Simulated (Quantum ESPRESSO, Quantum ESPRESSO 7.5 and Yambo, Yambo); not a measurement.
**Excitons of GeSe (puckered monolayer (GeS type)): kernels and approximations**

How far does the k mesh set the exciton binding of GeSe (puckered monolayer (GeS type))?

Program: Quantum ESPRESSO 7.5 and Yambo 5.3.0. Level of theory: PBE and many-body steps on it, plane waves. Results are calculated unless marked as measured.

**1. The structure**

The cell holds 4 atoms: 2 Ge and 2 Se. Its edges and angles: a = 4.264 Å, b = 3.978 Å, c = 14.000 Å, α = 90.0°, β = 90.0°, γ = 90.0°. Vacuum lies along c.

The structure was relaxed with PBE. The runs that relaxed it are not among those shown.

**2. Empty states on the mesh, 6×6×1 mesh, 113 bands**

This step: Quantum ESPRESSO 7.5; DFT, PBE, plane waves, norm-conserving pseudopotentials.

The sums over transitions need many empty states on a uniform mesh; this step solves for them.

Contents of pw.in:

```
&control
  calculation = 'nscf'
  prefix = 'x'
  outdir = 'o'
  pseudo_dir = 'pseudo'
/
&system
  ibrav = 0
  nat = 4
  ntyp = 2
  ecutwfc = 116.0
  nbnd = 113
  force_symmorphic = .true.
/
&electrons
  conv_thr = 1e-9
  electron_maxstep = 80
  diago_full_acc = .true.
  diago_thr_init = 5e-6
/
ATOMIC_SPECIES
  Ge 72.63 Ge.upf
  Se 78.971 Se.upf
CELL_PARAMETERS angstrom
  4.2642688450 0.0000000000 0.0000000000
  0.0000000000 3.9777606120 0.0000000000
  0.0000000000 0.0000000000 14.0000000000
ATOMIC_POSITIONS crystal
  Ge 0.0923255785 0.0000000000 0.5864094126
  Se 0.5076744214 0.5000000000 0.5932777067
  Ge 0.5923255785 0.5000000000 0.4135901136
  Se 0.0076744214 0.0000000000 0.4067218195
K_POINTS automatic
  6 6 1 0 0 0
```

Run with:

```bash
$ OMP_NUM_THREADS=1 mpirun -n 8 pw.x -nk 4 -in pw.in > pw.out
```

Output:

```text
Program PWSCF v.7.5 starts

     This program is part of the open-source Quantum ESPRESSO suite
     for quantum simulation of materials; please cite
         "P. Giannozzi et al., J. Phys.:Condens. Matter 21 395502 (2009);
         "P. Giannozzi et al., J. Phys.:Condens. Matter 29 465901 (2017);
         "P. Giannozzi et al., J. Chem. Phys. 152 154105 (2020);
     in publications or presentations arising from this work. More details at

     Atomic positions and unit cell read from directory:
     o/x.save/

     Message from routine setup:
[...]
-146.1900-146.1899-109.7190-109.7190-109.7181-109.7180-109.6843-109.6843
[...]
15.0817  15.5118  15.6631  15.8447  16.2968  16.4724  16.5674  16.9306
     [... 3 further rows ...]
    23.9998  24.0046  24.1808  24.3952  24.8177  24.8878  24.9268  25.1523
    25.6089

          k = 0.0000-0.5360 0.0000 ( 33802 PWs)   bands (ev):

     [... further k-points ...]

     highest occupied, lowest unoccupied level (ev):     0.9846    2.5719

     XML data file, pseudopotentials, collected wavefunctions

=------------------------------------------------------------------------------=
   JOB DONE.
=------------------------------------------------------------------------------=
```

It took 73 s on 8 MPI ranks of Arm Neoverse V1, shared host; peak memory 2 GiB.

Numbers from this step:

```yaml
gap: 1.587 eV
k_of_the_valence_top: 0.3333, 0, 0
k_of_the_conduction_bottom: 0, 0.3333, 0
least_direct_gap: 1.591 eV
k_points_computed: 16
lowest_point_of_the_top_converged_band_above_the_valence_top: 24.33 eV
```

On this mesh the gap is 1.587 eV.

The density comes from a self-consistent run that is not shown.

**3. Conversion and set-up**

This step: Yambo 5.3.0; conversion and set-up on PBE, plane waves, norm-conserving pseudopotentials.

The states are converted to the many-body program's format and the q mesh is built.

Run with:

```bash
$ (cd o/x.save; p2y > p2y.log; mv SAVE ../..); yambo > setup.log
```

Output:

```text
 Yambo, version 5.3.0

 [02] CORE Variables Setup
 =========================

  [02.01] Unit cells
  ==================

  Cell kind             :  Unknown
  Atoms in the cell     :  Ge  Se
  number of Ge atoms    :  2
  number of Se atoms    :  2

  List of atomic masses
  Mass of Ge    :  72.63000
  Mass of Se    :  78.97100

  List of atomic coordinates    : [cc]
  Ge1       :   0.74399   0.00000  15.51414  order 1
  Ge2       :   4.77314   3.75844  10.94201  order 3
  Se1       :   4.09099   3.75844  15.69585  order 2
  Se2       :   0.06184   0.00000  10.76030  order 4

[...]
K/Q-points units:
 rlu = crystal or reduced units; cc = cartesian coordinates; iku = interal k-units

 Q [ 1]         [rlu]:  0.000000  0.000000  0.000000
 Q [ 2]         [rlu]:  0.000000  0.166667  0.000000
 Q [ 3]         [rlu]:  0.000000  0.333333  0.000000
[...]
Q [ 8]         [rlu]:  0.166667 -0.500000  0.000000
 Q [ 9]         [rlu]:  0.333333  0.000000  0.000000
 Q [10]         [rlu]:  0.333333  0.166667  0.000000
     [... 4 further rows ...]
 Q [15]         [rlu]: -0.500000  0.333333  0.000000
 Q [16]         [rlu]: -0.500000 -0.500000  0.000000

  [03.01] X indexes
  =================

   [03.01.01] Sigma indexes
   ========================

 [06] Game Over & Game summary
```

**4. Screening and self-energy, 6×6×1 mesh, 113 bands, screening to 88.4 eV**

G0W0 replaces the xc potential by the self-energy, built once from these orbitals. Only a window of levels is corrected, while the sums run over the empty bands that the input names.

This step: G0W0 on PBE, plane waves, norm-conserving pseudopotentials.

Contents of gw1.in:

```
HF_and_locXC
gw0
dyson
ppa
em1d
rim_cut
rim_w
RandQpts= 3000000
RandGvec= 100 RL
CUTGeo= "slab z"
RandGvecW= 9 RL
EXXRLvcs= 116 Ry
VXCRLvcs= 464 Ry
Chimod= "HARTREE"
% BndsRnXp
 1 | 113 |
%
NGsBlkXp= 6.5 Ry
% LongDrXp
 1 | 1 | 0 |
%
% GbndRnge
 1 | 113 |
%
DysSolver= "n"
ExtendOut
PPAPntXp= 27.21138 eV
% QPkrange
 9 | 9 | 45 | 48 |
 3 | 3 | 45 | 48 |
 1 | 1 | 45 | 48 |
%
```

Run with:

```bash
$ OMP_NUM_THREADS=2 mpirun -n 4 yambo -F gw1.in -J gw1 -C gw1 > gw1.log
```

Output:

```text
 Yambo, version 5.3.0

 [02] CORE Variables Setup
 =========================

  [... cell, symmetries and grids as in the set-up ...]

  [02.05] Energies & Occupations
  ==============================

  [X] === General ===
  [X] Electronic Temperature                        :  0.000000  0.000000 [eV K]
  [X] Bosonic    Temperature                        :  0.000000  0.000000 [eV K]
  [X] Finite Temperature mode                       : no
  [X] El. density                                   :  0.38742E+24 [cm-3]
[...]
QP @ state[ 2 ] b range                          :   45   48
  QP @ state[ 3 ] K range                          :   9   9
  QP @ state[ 3 ] b range                          :   45   48
  GF energies kind                                 : Perdew, Burke & Ernzerhof(X)+Perdew, Burke & Ernzerhof(C)
  GF WF`s kind                                     : Perdew, Burke & Ernzerhof(X)+Perdew, Burke & Ernzerhof(C)
  Xs energies kind                                 : Perdew, Burke & Ernzerhof(X)+Perdew, Burke & Ernzerhof(C)
  Xs WF`s kind                                     : Perdew, Burke & Ernzerhof(X)+Perdew, Burke & Ernzerhof(C)

 [14] Game Over & Game summary
```

Hardware: 4 MPI ranks.

Numbers from this step:

```yaml
g0w0_gap_on_the_points_computed: 2.252 eV
starting_gap_on_the_mesh: 1.587 eV
k_of_the_valence_top: 0.3333, 0, 0
k_of_the_conduction_bottom: 0.3333, 0, 0
least_direct_g0w0_gap_on_the_computed_points: 2.252 eV
```

The gap on the mesh goes from 1.59 eV to 2.25 eV, a correction of +0.66 eV.

The gap opens by 0.665 eV; the next steps shift the empty bands rigidly by 0.661 eV.

**5. Empty states on the mesh, 6×6×1 mesh, 74 bands**

This step: Quantum ESPRESSO 7.5; DFT, PBE, plane waves, norm-conserving pseudopotentials.

pw.in, as its differences from that of step 2:

```diff
@@ -11,3 +11,3 @@
   ecutwfc = 116.0
-  nbnd = 113
+  nbnd = 74
   force_symmorphic = .true.
```

Run with:

```bash
$ OMP_NUM_THREADS=1 mpirun -n 8 pw.x -nk 4 -in pw.in > pw.out
```

Output:

```text
[banner, memory and clock lines left out]
Program PWSCF v.7.5 starts

     Atomic positions and unit cell read from directory:
     o/x.save/

     Message from routine setup:
     using ibrav=0 with symmetry is DISCOURAGED, use correct ibrav instead

     bravais-lattice index     =            0
     lattice parameter (alat)  =       8.0583  a.u.
     unit-cell volume          =    1602.5362 (a.u.)^3
     number of atoms/cell      =            4
     number of atomic types    =            2
     number of electrons       =        92.00
[...]
14.2571  14.4045

          k = 0.0000 0.3573 0.0000 ( 33844 PWs)   bands (ev):

  -206.7356-206.7355-162.5736-162.5736-146.2237-146.2237-146.2217-146.2216
  -146.1900-146.1899-109.7190-109.7190-109.7181-109.7180-109.6843-109.6843
[...]
8.4661   9.5374   9.6403   9.7209  10.3774  11.5664  11.6839  11.9114
    12.3957  12.7270  12.9852  13.3675  14.2424  14.3800  14.4220  14.9578
    15.0817  15.5118

          k = 0.0000-0.5360 0.0000 ( 33802 PWs)   bands (ev):

     [... further k-points ...]

     highest occupied, lowest unoccupied level (ev):     0.9846    2.5719

     XML data file, pseudopotentials, collected wavefunctions
```

It took 29 s on 8 MPI ranks; peak memory 1.6 GiB.

This step gave:

```yaml
gap: 1.587 eV
k_of_the_valence_top: 0.3333, 0, 0
k_of_the_conduction_bottom: 0, 0.3333, 0
least_direct_gap: 1.591 eV
k_points_computed: 16
lowest_point_of_the_top_converged_band_above_the_valence_top: 13.42 eV
```

On this mesh the gap is 1.587 eV.

**6. Conversion and set-up**

This step: Yambo 5.3.0; conversion and set-up on PBE, plane waves, norm-conserving pseudopotentials.

Run with:

```bash
$ (cd o/x.save; p2y > p2y.log; mv SAVE ../..); yambo > setup.log
```

Output:

```text
 Yambo, version 5.3.0

 [02] CORE Variables Setup
 =========================

  [02.01] Unit cells
  ==================

  Cell kind             :  Unknown
  Atoms in the cell     :  Ge  Se
  number of Ge atoms    :  2
  number of Se atoms    :  2

  List of atomic masses
  Mass of Ge    :  72.63000
  Mass of Se    :  78.97100

  List of atomic coordinates    : [cc]
  Ge1       :   0.74399   0.00000  15.51414  order 1
  Ge2       :   4.77314   3.75844  10.94201  order 3
  Se1       :   4.09099   3.75844  15.69585  order 2
  Se2       :   0.06184   0.00000  10.76030  order 4

[...]
K/Q-points units:
 rlu = crystal or reduced units; cc = cartesian coordinates; iku = interal k-units

 Q [ 1]         [rlu]:  0.000000  0.000000  0.000000
 Q [ 2]         [rlu]:  0.000000  0.166667  0.000000
 Q [ 3]         [rlu]:  0.000000  0.333333  0.000000
[...]
Q [ 8]         [rlu]:  0.166667 -0.500000  0.000000
 Q [ 9]         [rlu]:  0.333333  0.000000  0.000000
 Q [10]         [rlu]:  0.333333  0.166667  0.000000
     [... 4 further rows ...]
 Q [15]         [rlu]: -0.500000  0.333333  0.000000
 Q [16]         [rlu]: -0.500000 -0.500000  0.000000

  [03.01] X indexes
  =================

   [03.01.01] Sigma indexes
   ========================

 [06] Game Over & Game summary
```

(Part 1 of 5 ends here.)

[Paths, hosts, dates, memory and timing lines, banners, echoed tables and standing remarks are left out of the program output.]

[Logs are printed without paths, hosts, clocks, repeated set-up lines and the standing remarks that a program may print on its own settings, such as how far it seeks lower states.]

[Runs of the session that timed out or met a known fault of the program may be left out.]

[Hosts, paths, dates, database ids (printed as entryN), source tags and the programs' standing remarks are cut or masked in the printed files.]
